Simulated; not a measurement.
Records of electronic-structure calculations.

**linear W chain under tension and compression**

The cell holds 1 atom: 1 W. Cell: a = 7.500 Å, b = 7.500 Å, c = 2.293 Å, α = 90.0°, β = 90.0°, γ = 90.0°. Vacuum lies along a and b. The structure's axis is c.

```xyz
1
Lattice="7.5000 0.0000 0.0000 0.0000 7.5000 0.0000 0.0000 0.0000 2.2930" Properties=species:S:1:pos:R:3
W     3.7500    3.7500    0.0000
```

* method: DFT PBE, plane waves, PAW; relaxation of a chain's period (and 1 further level or step)
* program: unnamed code
* settings of one run: cutoff 420 eV, 1×1×27 k-mesh, Fermi-Dirac occupations, smearing width 0.05 eV, collinear spin, starting moments 2 μB
* cost: 10 runs, 3 min in all on 4 threads of Arm Neoverse V2, shared host (the runs of this entry)
* notes: Values taken over the cell’s volume include its vacuum. The program’s warnings: seeded moment not kept. Spin-orbit coupling is left out. Spin-orbit coupling is left out, which matters for the bands of heavy atoms. No search over magnetic orders was made; another may lie lower. For the perfect chain only parallel moments were started; its antiparallel and spiral orders were not tested. The lead’s cell of one atom keeps the chain straight and evenly spaced; a zigzag or dimerised form may lie lower.
* relaxed cell length: 2.293 Å
* conductance at period × 0.88: 6.00 G₀
* conductance at period × 1.0: 6.00 G₀
* conductance at period × 1.13: 5.00 G₀
* conductance at period × 1.3: 2.84 G₀
* absolute moment at period × 0.88: 0 μB
* absolute moment at period × 1.0: 0 μB
* absolute moment at period × 1.3: 4.37 μB

In these runs no moment survives at the shortest period, and one is present from a factor of 1.08 on: longer bonds narrow the bands, which favours exchange splitting. The conductance goes from 6.00 G₀ at the shortest period to 2.84 G₀ at the longest, while the magnetic state changes too.

[Logs are printed without paths, hosts, clocks, repeated set-up lines and the standing remarks that a program may print on its own settings, such as how far it seeks lower states.]

[Hosts, paths, dates, database ids (printed as entryN), source tags and the programs' standing remarks are cut or masked in the printed files.]
